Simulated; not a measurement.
Computed results, one entry a study.

**A hypothetical structure for FeP3**

Symmetry: Pm-3m, No. 221, cubic system. The conventional cell has a = 3.691 Å, b = 3.691 Å, c = 3.691 Å, α = 90.00°, β = 90.00°, γ = 90.00°. Nearest to Fe lie 12 P at 2.61 Å. Nearest to P lie 8 P at 2.61 Å and 4 Fe at 2.61 Å. Farther neighbours are not listed.

```
method               : DFT, PBEsol, plane-wave PAW, files of the set soft_1, scalar-relativistic, ferromagnetic start, cell and ions relaxed at zero pressure; PAW set soft_1
program              : unnamed code
settings             : cutoff 420 eV, 6×6×6 k-mesh, Fermi-Dirac occupations, smearing width 0.05 eV, collinear spin, PAW set soft 1, starting moments 3 0 0 0 μB
cost                 : 1 run, 19 s in all on 4 threads of Arm Neoverse V1, shared host (the runs of this entry)
notes                : The run is spin-polarised, with a total moment of 1.22 μB a cell (absolute 1.46).
space group, relaxed : Pm-3m
conventional cell    : a = 3.691, b = 3.691, c = 3.691 Å; α = 90.0°, β = 90.0°, γ = 90.0°
volume per atom      : 12.58 Å³ (guess 29.25)
total moment         : 1.22 μB in the cell of 4 atoms
```

FeP3 relaxes to Pm-3m with a = 3.691, b = 3.691 and c = 3.691 Å. The guessed volume was 133 % too large.

[Logs are printed without paths, hosts, clocks, repeated set-up lines and the standing remarks that a program may print on its own settings, such as how far it seeks lower states.]

[Hosts, paths, dates, database ids (printed as entryN), source tags and the programs' standing remarks are cut or masked in the printed files.]
